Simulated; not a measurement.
**S on Ti(0001): change of the work function**

Wanted: Δφ(θ) for S/Ti(0001), starting from the hcp site.

Calculated with an electronic-structure code; plane-wave DFT, PBE, built-in PAW, in the first sound run; inputs show where later runs differ.

## Step 1: The structure

The cell holds 4 atoms: 4 Ti. Cell: a = 2.950 Å, b = 2.950 Å, c = 25.027 Å, α = 90.0°, β = 90.0°, γ = 60.0°. Vacuum lies along c.

Coordinates:

```cif
data_structure
_symmetry_space_group_name_H-M 'P 1'
_symmetry_Int_Tables_number 1
_cell_length_a 2.9500
_cell_length_b 2.9500
_cell_length_c 25.0269
_cell_angle_alpha 90.000
_cell_angle_beta 90.000
_cell_angle_gamma 60.000
_cell_volume 188.62
loop_
_atom_site_label
_atom_site_type_symbol
_atom_site_fract_x
_atom_site_fract_y
_atom_site_fract_z
_atom_site_occupancy
Ti1 Ti 0.66667 0.66667 0.35961 1
Ti2 Ti 0.00000 0.00000 0.45320 1
Ti3 Ti 0.66667 0.66667 0.54680 1
Ti4 Ti 0.00000 0.00000 0.64039 1
```

## Step 2: The clean slab

The bare slab comes first, as the zero from which every change is counted. The two lowest layers are held at bulk places and the upper ones relax. The dipole correction removes the false field that a one-sided slab makes across the periodic vacuum, so each face gets a flat vacuum level of its own.

input.yaml

```yaml
crystal:
  lattice:
    - [2.95, 0.0, 0.0]
    - [1.475, 2.5547749412, 0.0]
    - [0.0, 0.0, 25.0269]
  atoms:
    - { symbol: Ti, position: [0.6666666667, 0.6666666667, 0.3596130564] }
    - { symbol: Ti, position: [0.0, 0.0, 0.4532043521] }
    - { symbol: Ti, position: [0.6666666667, 0.6666666667, 0.5467956479] }
    - { symbol: Ti, position: [0.0, 0.0, 0.6403869436] }
kpoints:
  mp_grid: { grid: [12, 12, 1] }
hamiltonian:
  xc: pbe
scf:
  occupations: { method: fermi_dirac, width: 0.1 }
  convergence: { dr2_threshold: 1.0e-08 }
efield:
  axis: 3
  dipole_correction: true
  ramp_position: 0.97
  ramp_width: 0.06
relax:
  f_tol: 0.02
  max_steps: 60
  constraints: [{ sites: [0, 1] }]
output:
  write_potential: true
  write_density: true
  volumetric_format: npy
```

The run is started by

```
> dft run input.yaml --threads 4 --pin off --max-ram 12288MiB --backend cpu --events-out ev --progress --plain --runs-dir out
```

Numbers of over 12 decimals in the logs are rounded to 6 here.

Output:

```text
Engine: dft, aarch64-unknown-linux-gnu
Pseudopotentials: kind: paw
Pseudopotential: Ti, paw, valence charge 12, recommended cutoff 420 eV (normal), Ti.paw
Functional definition: PBE
  parameter kappa = 0.804
  parameter beta = 0.066725
  exchange = pbe_x(kappa = kappa, mu = beta*pi^2/3)
  correlation = pbe_c(beta = beta)
Crystal: 4 atoms, lattice volume = 188.617 Å³
Basis set: ecut = 420 eV, 3611 PW (Γ), exchange–correlation on 40×40×360 points (8 copies of the dense FFT grid, shifted against one another)
Bands: 29, of which v1, the nominal top of the filled ones, is band 24 counted from 1 (23 counted from 0)
Symmetry: 6 space group operations
k-points: 19 of 144 (time reversal used)
Non-local potential: Ti, projectors of the file, l = 0: 3, l = 1: 2, l = 2: 3, l = 3: 1
PAW form: soft (Blöchl's): semilocal exchange-correlation on the pseudo side does not see the compensation charge
PAW one-centre angular grid: Ti, 590 points (default); XC on 64 Gauss nodes
Initial density: superposition of atomic densities (neutral atoms: chi_scale 0, normalization atom), corrected by the library's trained network
Initial wavefunctions: pseudopotential atomic-orbital guess
Functional: x = pbe(κ = 0.804, μ = 0.219515), c = pbe(β = 0.066725)
SCF iter   1: F=—  HF=-9996.827743 eV  |F-HF|=—  |Δ(HF+E_count)|=         —  Δρ=6.22e-3  dr2=3.89e-1  ethr=1.77e-3  p=0.000 e·Å  D=5.72e-14 V/Å  ΔV_dip=-0.00 eV  dr2_dipole=9.47e-6  V_vac-E_F(+/−)=4.09/4.09 eV  ⟨swp⟩=7.0  Hψ=5629  notcnv=0
efield: sawtooth ramp at fractional position 0.9700 (set: `efield.ramp_position`, or a place that a band, a saddle search or an elastic batch's reference lends), width 0.0600; the density the first Hamiltonian is built on has a dipole p = 0.000 e·Å; the dipole correction subtracts the counter field D = 5.72e-14 V/Å, which shifts the + side's vacuum level by -0.00 eV against the − side's; the planar-averaged density in the ramp window peaks in size at 3.0e-5 e/Å³
automatic band count: the SCF goes on with 34 bands, as 29 were too few: the levels above may hold too much charge
preconditioner: auto → LDOS  [metal: Δε(μ)=0.033 eV  Ē_g=2.762 eV  σ=0.100 eV  W_gap=0.08  n_scr=16 (ndim 8)  ℏωp=10.8 eV  f_vac=0.550  D(μ)=8.41/eV (n_scr^D=88)  β→1.0]
SCF iter   2: F=—  HF=-9996.820566 eV  |F-HF|=—  |Δ(HF+E_count)|=   7.18e-3  Δρ=2.07e-3  dr2=1.66e-2  ethr=8.11e-4  p=-0.000 e·Å  D=-3.83e-5 V/Å  ΔV_dip=0.00 eV  dr2_dipole=2.48e-6  V_vac-E_F(+/−)=4.36/4.36 eV  ⟨swp⟩=1.9  Hψ=850  notcnv=0
SCF iter   3: F=—  HF=-9996.820324 eV  |F-HF|=—  |Δ(HF+E_count)|=   2.43e-4  Δρ=7.15e-4  dr2=2.59e-3  ethr=3.45e-5  p=-0.000 e·Å  D=-4.47e-5 V/Å  ΔV_dip=0.00 eV  dr2_dipole=9.85e-8  V_vac-E_F(+/−)=4.36/4.36 eV  ⟨swp⟩=2.1  Hψ=828  notcnv=0
SCF iter   4: F=—  HF=-9996.820197 eV  |F-HF|=—  |Δ(HF+E_count)|=   1.27e-4  Δρ=1.83e-4  dr2=7.43e-5  ethr=5.40e-6  p=-0.000 e·Å  D=-7.22e-6 V/Å  ΔV_dip=0.00 eV  dr2_dipole=6.13e-7  V_vac-E_F(+/−)=4.39/4.39 eV  ⟨swp⟩=2.0  Hψ=788  notcnv=0
SCF iter   5: F=—  HF=-9996.820294 eV  |F-HF|=—  |Δ(HF+E_count)|=   9.74e-5  Δρ=1.05e-4  dr2=4.27e-5  ethr=1.55e-7  p=-0.000 e·Å  D=-6.02e-6 V/Å  ΔV_dip=0.00 eV  dr2_dipole=2.14e-9  V_vac-E_F(+/−)=4.40/4.40 eV  ⟨swp⟩=3.4  Hψ=1271  notcnv=0
SCF iter   6: F=—  HF=-9996.820299 eV  |F-HF|=—  |Δ(HF+E_count)|=   5.17e-6  Δρ=3.45e-5  dr2=6.91e-6  ethr=8.90e-8  p=0.000 e·Å  D=5.34e-6 V/Å  ΔV_dip=-0.00 eV  dr2_dipole=4.49e-12  V_vac-E_F(+/−)=4.41/4.41 eV  ⟨swp⟩=2.2  Hψ=859  notcnv=0
SCF iter   7: F=—  HF=-9996.820326 eV  |F-HF|=—  |Δ(HF+E_count)|=   2.63e-5  Δρ=9.73e-6  dr2=2.31e-7  ethr=1.44e-8  p=0.000 e·Å  D=4.34e-6 V/Å  ΔV_dip=-0.00 eV  dr2_dipole=2.61e-10  V_vac-E_F(+/−)=4.41/4.41 eV  ⟨swp⟩=1.5  Hψ=670  notcnv=0
SCF iter   8: F=—  HF=-9996.820326 eV  |F-HF|=—  |Δ(HF+E_count)|=   3.11e-7  Δρ=4.96e-6  dr2=7.05e-8  ethr=4.82e-10  p=0.000 e·Å  D=3.41e-6 V/Å  ΔV_dip=-0.00 eV  dr2_dipole=1.15e-11  V_vac-E_F(+/−)=4.41/4.41 eV  ⟨swp⟩=3.0  Hψ=1249  notcnv=0
SCF iter   9: F=-9996.820326 eV  HF=-9996.820326 eV  |F-HF|=4.66e-9  |Δ(HF+E_count)|=   1.10e-8  Δρ=1.31e-6  dr2=3.16e-9  ethr=2.08e-11  p=0.000 e·Å  D=1.86e-6 V/Å  ΔV_dip=-0.00 eV  dr2_dipole=2.64e-11  V_vac-E_F(+/−)=4.41/4.41 eV  ⟨swp⟩=7.9  Hψ=4145  notcnv=0
SCF 1 converged in 9 iterations: F = -9996.820326 eV  dr2 = 3.16e-9
  greatest PAW one-centre occupation: 0.999 electrons in one spin orbital (limit 2), on the Ti atom at site 2 (counted from 0), in its partial waves of l = 0
relax step   1: F+E_penalty+E_count = -9996.82032589 eV  Δ(F+E_penalty+E_count) = +0.000e0 eV  max|allowed force component| = 6.136e-1 eV/Å  Δτ_max = 0.0000 Å  (9 SCF iters, accepted)
Bands: 34, of which v1, the nominal top of the filled ones, is band 24 counted from 1 (23 counted from 0)
Initial density: handed on by an earlier stage of this run
Initial wavefunctions: those handed on with the density
SCF iter   1: F=—  HF=-9997.020719 eV  |F-HF|=—  |Δ(HF+E_count)|=         —  Δρ=1.54e-2  dr2=3.23e0  ethr=3.10e-3  p=0.000 e·Å  D=6.90e-7 V/Å  ΔV_dip=-0.00 eV  dr2_dipole=2.03e-1  V_vac-E_F(+/−)=4.45/4.45 eV  ⟨swp⟩=4.8  Hψ=1854  notcnv=0
efield: sawtooth ramp at fractional position 0.9700 (set: `efield.ramp_position`, or a place that a band, a saddle search or an elastic batch's reference lends), width 0.0600; the density the first Hamiltonian is built on has a dipole p = 0.000 e·Å; the dipole correction subtracts the counter field D = 6.90e-7 V/Å, which shifts the + side's vacuum level by -0.00 eV against the − side's; the planar-averaged density in the ramp window peaks in size at 8.7e-6 e/Å³
preconditioner: auto → LDOS  [metal: Δε(μ)=0.006 eV  Ē_g=2.864 eV  σ=0.100 eV  W_gap=0.02  n_scr=16 (ndim 8)  ℏωp=10.8 eV  f_vac=0.560  D(μ)=7.32/eV (n_scr^D=62)  β→1.0]
SCF iter   2: F=—  HF=-9996.896701 eV  |F-HF|=—  |Δ(HF+E_count)|=   1.24e-1  Δρ=7.26e-3  dr2=5.18e-1  ethr=3.10e-3  p=0.018 e·Å  D=1.74e-2 V/Å  ΔV_dip=-0.44 eV  dr2_dipole=8.81e-2  V_vac-E_F(+/−)=4.00/4.43 eV  ⟨swp⟩=2.1  Hψ=1128  notcnv=0
SCF iter   3: F=—  HF=-9996.864918 eV  |F-HF|=—  |Δ(HF+E_count)|=   3.18e-2  Δρ=2.42e-3  dr2=6.44e-2  ethr=1.08e-3  p=0.007 e·Å  D=6.93e-3 V/Å  ΔV_dip=-0.17 eV  dr2_dipole=1.04e-2  V_vac-E_F(+/−)=4.26/4.43 eV  ⟨swp⟩=2.1  Hψ=988  notcnv=0
SCF iter   4: F=—  HF=-9996.859779 eV  |F-HF|=—  |Δ(HF+E_count)|=   5.14e-3  Δρ=9.85e-4  dr2=8.07e-3  ethr=1.34e-4  p=0.007 e·Å  D=6.69e-3 V/Å  ΔV_dip=-0.17 eV  dr2_dipole=2.47e-3  V_vac-E_F(+/−)=4.26/4.43 eV  ⟨swp⟩=2.1  Hψ=974  notcnv=0
SCF iter   5: F=—  HF=-9996.859571 eV  |F-HF|=—  |Δ(HF+E_count)|=   2.08e-4  Δρ=1.72e-4  dr2=9.56e-5  ethr=1.68e-5  p=0.006 e·Å  D=5.68e-3 V/Å  ΔV_dip=-0.14 eV  dr2_dipole=1.68e-5  V_vac-E_F(+/−)=4.29/4.43 eV  ⟨swp⟩=1.9  Hψ=759  notcnv=0
SCF iter   6: F=—  HF=-9996.859598 eV  |F-HF|=—  |Δ(HF+E_count)|=   2.75e-5  Δρ=9.00e-5  dr2=6.59e-5  ethr=1.99e-7  p=0.005 e·Å  D=5.13e-3 V/Å  ΔV_dip=-0.13 eV  dr2_dipole=5.10e-6  V_vac-E_F(+/−)=4.30/4.43 eV  ⟨swp⟩=2.3  Hψ=888  notcnv=0
SCF iter   7: F=—  HF=-9996.859606 eV  |F-HF|=—  |Δ(HF+E_count)|=   8.13e-6  Δρ=5.04e-5  dr2=8.15e-6  ethr=1.37e-7  p=0.005 e·Å  D=4.68e-3 V/Å  ΔV_dip=-0.12 eV  dr2_dipole=1.85e-6  V_vac-E_F(+/−)=4.31/4.43 eV  ⟨swp⟩=1.7  Hψ=678  notcnv=0
SCF iter   8: F=—  HF=-9996.859637 eV  |F-HF|=—  |Δ(HF+E_count)|=   3.11e-5  Δρ=1.65e-5  dr2=1.25e-6  ethr=1.70e-8  p=0.005 e·Å  D=4.37e-3 V/Å  ΔV_dip=-0.11 eV  dr2_dipole=3.61e-8  V_vac-E_F(+/−)=4.32/4.43 eV  ⟨swp⟩=2.5  Hψ=1020  notcnv=0
SCF iter   9: F=—  HF=-9996.859637 eV  |F-HF|=—  |Δ(HF+E_count)|=   1.30e-7  Δρ=6.35e-6  dr2=1.45e-7  ethr=2.60e-9  p=0.004 e·Å  D=4.27e-3 V/Å  ΔV_dip=-0.11 eV  dr2_dipole=6.59e-9  V_vac-E_F(+/−)=4.32/4.43 eV  ⟨swp⟩=2.1  Hψ=814  notcnv=0
SCF iter  10: F=—  HF=-9996.859637 eV  |F-HF|=—  |Δ(HF+E_count)|=   2.23e-8  Δρ=1.77e-6  dr2=1.75e-8  ethr=3.01e-10  p=0.004 e·Å  D=4.25e-3 V/Å  ΔV_dip=-0.11 eV  dr2_dipole=1.63e-9  V_vac-E_F(+/−)=4.32/4.43 eV  ⟨swp⟩=2.6  Hψ=940  notcnv=0
SCF iter  11: F=-9996.859637 eV  HF=-9996.859637 eV  |F-HF|=8.57e-10  |Δ(HF+E_count)|=   7.38e-9  Δρ=6.03e-7  dr2=2.44e-9  ethr=2.08e-11  p=0.004 e·Å  D=4.24e-3 V/Å  ΔV_dip=-0.11 eV  dr2_dipole=4.98e-10  V_vac-E_F(+/−)=4.32/4.43 eV  ⟨swp⟩=9.3  Hψ=3722  notcnv=0
SCF 2 converged in 11 iterations: F = -9996.859637 eV  dr2 = 2.44e-9
  greatest PAW one-centre occupation: 0.999 electrons in one spin orbital (limit 2), on the Ti atom at site 1 (counted from 0), in its partial waves of l = 0
relax step   2: F+E_penalty+E_count = -9996.85963747 eV  Δ(F+E_penalty+E_count) = -3.931e-2 eV  max|allowed force component| = 4.318e-1 eV/Å  Δτ_max = 0.1956 Å  (11 SCF iters, accepted)
iter 1 solved again at ethr=1.59e-3 eV; its pass at ethr=3.10e-3 eV (dr2=7.66e-1 eV) is discarded
SCF iter   1: F=—  HF=-9996.908496 eV  |F-HF|=—  |Δ(HF+E_count)|=         —  Δρ=7.69e-3  dr2=8.62e-1  ethr=1.59e-3  p=0.004 e·Å  D=4.24e-3 V/Å  ΔV_dip=-0.11 eV  dr2_dipole=4.10e-2  V_vac-E_F(+/−)=4.31/4.42 eV  ⟨swp⟩=1.0  Hψ=2302  notcnv=0
efield: sawtooth ramp at fractional position 0.9700 (set: `efield.ramp_position`, or a place that a band, a saddle search or an elastic batch's reference lends), width 0.0600; the density the first Hamiltonian is built on has a dipole p = 0.004 e·Å; the dipole correction subtracts the counter field D = 4.24e-3 V/Å, which shifts the + side's vacuum level by -0.11 eV against the − side's; the planar-averaged density in the ramp window peaks in size at 7.3e-6 e/Å³
preconditioner: auto → LDOS  [metal: Δε(μ)=0.012 eV  Ē_g=2.791 eV  σ=0.100 eV  W_gap=0.03  n_scr=16 (ndim 8)  ℏωp=10.8 eV  f_vac=0.555  D(μ)=7.84/eV (n_scr^D=74)  β→1.0]
SCF iter   2: F=—  HF=-9996.881424 eV  |F-HF|=—  |Δ(HF+E_count)|=   2.71e-2  Δρ=3.90e-3  dr2=1.36e-1  ethr=1.59e-3  p=-0.001 e·Å  D=-1.03e-3 V/Å  ΔV_dip=0.03 eV  dr2_dipole=2.98e-5  V_vac-E_F(+/−)=4.46/4.44 eV  ⟨swp⟩=2.1  Hψ=803  notcnv=0
SCF iter   3: F=—  HF=-9996.876836 eV  |F-HF|=—  |Δ(HF+E_count)|=   4.59e-3  Δρ=1.02e-3  dr2=7.96e-3  ethr=2.84e-4  p=0.001 e·Å  D=1.33e-3 V/Å  ΔV_dip=-0.03 eV  dr2_dipole=4.47e-4  V_vac-E_F(+/−)=4.39/4.43 eV  ⟨swp⟩=2.0  Hψ=893  notcnv=0
SCF iter   4: F=—  HF=-9996.876294 eV  |F-HF|=—  |Δ(HF+E_count)|=   5.42e-4  Δρ=2.15e-4  dr2=1.88e-4  ethr=1.66e-5  p=0.001 e·Å  D=1.32e-3 V/Å  ΔV_dip=-0.03 eV  dr2_dipole=4.33e-5  V_vac-E_F(+/−)=4.39/4.43 eV  ⟨swp⟩=2.0  Hψ=779  notcnv=0
SCF iter   5: F=—  HF=-9996.876314 eV  |F-HF|=—  |Δ(HF+E_count)|=   2.03e-5  Δρ=8.59e-5  dr2=4.19e-5  ethr=3.92e-7  p=0.002 e·Å  D=1.54e-3 V/Å  ΔV_dip=-0.04 eV  dr2_dipole=6.00e-6  V_vac-E_F(+/−)=4.39/4.42 eV  ⟨swp⟩=2.3  Hψ=962  notcnv=0
SCF iter   6: F=—  HF=-9996.876353 eV  |F-HF|=—  |Δ(HF+E_count)|=   3.85e-5  Δρ=3.19e-5  dr2=6.27e-6  ethr=8.73e-8  p=0.002 e·Å  D=1.75e-3 V/Å  ΔV_dip=-0.04 eV  dr2_dipole=2.46e-7  V_vac-E_F(+/−)=4.38/4.42 eV  ⟨swp⟩=2.0  Hψ=789  notcnv=0
SCF iter   7: F=—  HF=-9996.876383 eV  |F-HF|=—  |Δ(HF+E_count)|=   3.04e-5  Δρ=1.32e-5  dr2=9.85e-7  ethr=1.31e-8  p=0.002 e·Å  D=1.88e-3 V/Å  ΔV_dip=-0.05 eV  dr2_dipole=1.33e-7  V_vac-E_F(+/−)=4.38/4.42 eV  ⟨swp⟩=2.1  Hψ=797  notcnv=0
SCF iter   8: F=—  HF=-9996.876384 eV  |F-HF|=—  |Δ(HF+E_count)|=   1.86e-7  Δρ=5.15e-6  dr2=2.26e-7  ethr=2.05e-9  p=0.002 e·Å  D=1.96e-3 V/Å  ΔV_dip=-0.05 eV  dr2_dipole=1.79e-8  V_vac-E_F(+/−)=4.37/4.42 eV  ⟨swp⟩=2.1  Hψ=829  notcnv=0
SCF iter   9: F=-9996.876384 eV  HF=-9996.876384 eV  |F-HF|=5.95e-9  |Δ(HF+E_count)|=   1.34e-8  Δρ=1.63e-6  dr2=7.68e-9  ethr=2.08e-11  p=0.002 e·Å  D=1.99e-3 V/Å  ΔV_dip=-0.05 eV  dr2_dipole=3.83e-10  V_vac-E_F(+/−)=4.37/4.42 eV  ⟨swp⟩=8.6  Hψ=4536  notcnv=0
SCF 3 converged in 9 iterations: F = -9996.876384 eV  dr2 = 7.68e-9
relax step   3: F+E_penalty+E_count = -9996.87638356 eV  Δ(F+E_penalty+E_count) = -1.675e-2 eV  max|allowed force component| = 1.190e-2 eV/Å  Δτ_max = 0.0899 Å  (9 SCF iters, accepted)
NSCF: frozen V_eff on 19 k-points
the band table was solved once a step of the walk had ended and its energy, with any forces and stress, was formed, with the checks that follow a solve (2893 applications of the Hamiltonian). They found nothing against the state; the energy, forces and stress were not computed again (output.eigenvalues in the input reference)
WARN: The input density's exchange-correlation potential varies sharply where the density is thin. Do not read a vacuum level from v_tot or v_xc, or from such a field of the output density. On a cell that repeats whose density bears no net charge and no dipole along the vacuum's axis use v_es (v_loc + v_h of the components); under efield.dipole_correction with no amplitude use v_es + v_field, which holds any external [...]
SCF converged after 9 iterations
Free energy (F): -9996.876384 eV
Harris-Foulkes:  -9996.876384 eV  (|F-HF|=5.95e-9)
Internal energy: -9996.623465 eV  (E = F + TS)
E sigma→0 (E₀):  -9996.749924 eV
Entropy (-TS):   -0.252919 eV (-63.230 meV/atom)
Fermi energy:    2.290332 eV
Dipole field:    D = 0.002018 V/Å  (p = 0.002104 e·Å, saw-weighted, corrected)
Work function:   Φ+ = 4.3729 eV   Φ− = 4.4234 eV
Levels:          The Fermi level and band energies are counted from a zero that moves with the ramp; work functions are not
--- Per-component energies (eV) ---
  E_band       = -1160.708086
  E_kinetic    = 1085.706683
  E_local      = -50168.131695  (includes V_loc(G=0)·N_el)
  E_nonlocal   = 34.277157
  E_hartree    = 24527.751569
  E_xc         = -386.964372
  E_vxc        = -483.802244  (∫ρ·V_xc dr)
  E_paw        = -4190.770097  (= ΣΔE_a)
  E_vpaw       = -684.249600  (= ΣTr[D̂ρ^β])
  E_aug_tail   = 0.000492  (compensation charges beyond the density's cutoff)
  E_efield     = 0.000002  (sawtooth field / dipole correction)
  E_vefield    = 0.000915  (∫n·V_field dr)
  E_ewald      = 19101.506797
  E_smearing   = -0.252919  (= −TS)
  E_closure    = -0.000000  (closes the sum)
  Σ components = -9996.876384   (vs F -9996.876384, Δ=0.00e0)
--- Forces (eV/Å), atoms counted from 1 ---
  atom   1  Ti     0.00000000     0.00000000     0.60717096
  atom   2  Ti     0.00000000    -0.00000000    -0.58698495
  atom   3  Ti     0.00000000     0.00000000    -0.00824482
  atom   4  Ti    -0.00000000    -0.00000000    -0.01190260
  max |Σ_I F_I| component: 3.86e-5 eV/Å
--- Band table (eV; the first three rows and the last of 19) ---
  k-point 0: bands = [... 20 lower, 2.0512, 2.2819, 2.7160, 2.7943, 2.9364, 2.9364, 3.0094, 3.0094, ... 6 higher]
  k-point 1: bands = [... 20 lower, 1.9894, 2.2496, 2.5399, 2.6448, 2.8456, 2.9373, 3.0405, 3.0898, ... 6 higher]
  k-point 2: bands = [... 20 lower, 1.7486, 2.0197, 2.1514, 2.4575, 2.5617, 2.7274, 3.0024, 3.2370, ... 6 higher]
  k-point 18: bands = [... 20 lower, 1.1279, 1.5089, 1.5929, 2.2386, 2.2466, 2.3803, 2.4174, 2.5706, ... 6 higher]
--- Relaxed structure (3 steps of the walk, 3 accepted, 0 SCFs on fresh bases) ---
  F+E_penalty+E_count = -9996.87638356 eV   max|allowed force component| = 1.190e-2 eV/Å
  atoms:
    - { symbol: Ti, position: [0.666667, 0.666667, 0.3596130564] }
    - { symbol: Ti, position: [0.0, 0.0, 0.4532043521] }
    - { symbol: Ti, position: [0.666667, 0.666667, 0.549513] }
    - { symbol: Ti, position: [0, 0, 0.636167] }
```

Wall time 10 s (4 threads of Arm Neoverse V1, shared host); peak memory 0.51 GiB.

Step by step:

```tsv
step	energy less that of the first step (eV)	largest force component (eV/Å)
1	0.0000	0.6136
2	-0.0393	0.4318
3	-0.0561	0.0119
```

Forces are held to the 6 operations that the run works with; a distortion that breaks them can't arise in this run.

The atoms that moved most (Å):

```tsv
atom	dx	dy	dz	length
Ti4	0.000	0.000	-0.106	0.106
Ti3	0.000	0.000	0.068	0.068
```

This step gave:

```yaml
energy_at_zero_smearing: -9996.7499 eV
work_function_upper_face: 4.373 eV
work_function_lower_face: 4.423 eV
dipole_along_the_normal: 0.002104 e·Å
step_between_the_vacuum_levels: -0.05051 eV
```

Running mean over 2.342 Å of the planar mean; the ramp of the sawtooth is left out. Electron's electrostatic potential energy less the Fermi level against z:

z (Å), electron's electrostatic potential energy less the Fermi level (eV) and a bar from the least value:
```
      3.5       4.42 ##############################
      4.0       4.42 ##############################
      4.5       4.42 ##############################
      5.0       4.40 ##############################
      5.5       4.36 ##############################
      6.0       4.24 ##############################
      6.5       3.89 #############################
      7.0       2.89 ##########################
      7.5       0.39 ####################
      8.0      -3.13 ###########
      8.5      -5.88 ####
      9.0      -6.74 ##
      9.5      -6.71 ##
     10.0      -6.59 ###
     10.5      -6.56 ###
     11.0      -6.58 ###
     11.5      -6.56 ###
     12.0      -6.38 ###
     12.5      -6.24 ####
     13.0      -6.32 ###
     13.5      -6.57 ###
     14.0      -6.94 ##
     14.5      -7.53 
     15.0      -7.68 
     15.5      -7.32 #
     16.0      -6.81 ##
     16.5      -5.57 #####
     17.0      -2.61 #############
     17.5       0.85 #####################
     18.0       3.07 ###########################
     18.5       3.92 #############################
     19.0       4.22 #############################
     19.5       4.32 ##############################
     20.0       4.36 ##############################
     20.5       4.37 ##############################
     21.0       4.37 ##############################
     21.5       4.37 ##############################
```

The relaxation took 3 steps and lowered the energy by 0.056 eV; the largest force on the free atoms ends at 0.012 eV/Å.

The work function of the upper face is 4.37 eV.

(Part 1 of 5 ends here.)

[Logs are printed without paths, hosts, clocks, repeated set-up lines and the standing remarks that a program may print on its own settings, such as how far it seeks lower states.]

[Hosts, paths, dates, database ids (printed as entryN), source tags and the programs' standing remarks are cut or masked in the printed files.]

[Maps of the electrostatic potential energy from the program leave out the sawtooth potential of an applied field or a dipole correction, so their vacuum need not be flat; planar profiles and work functions include it.]
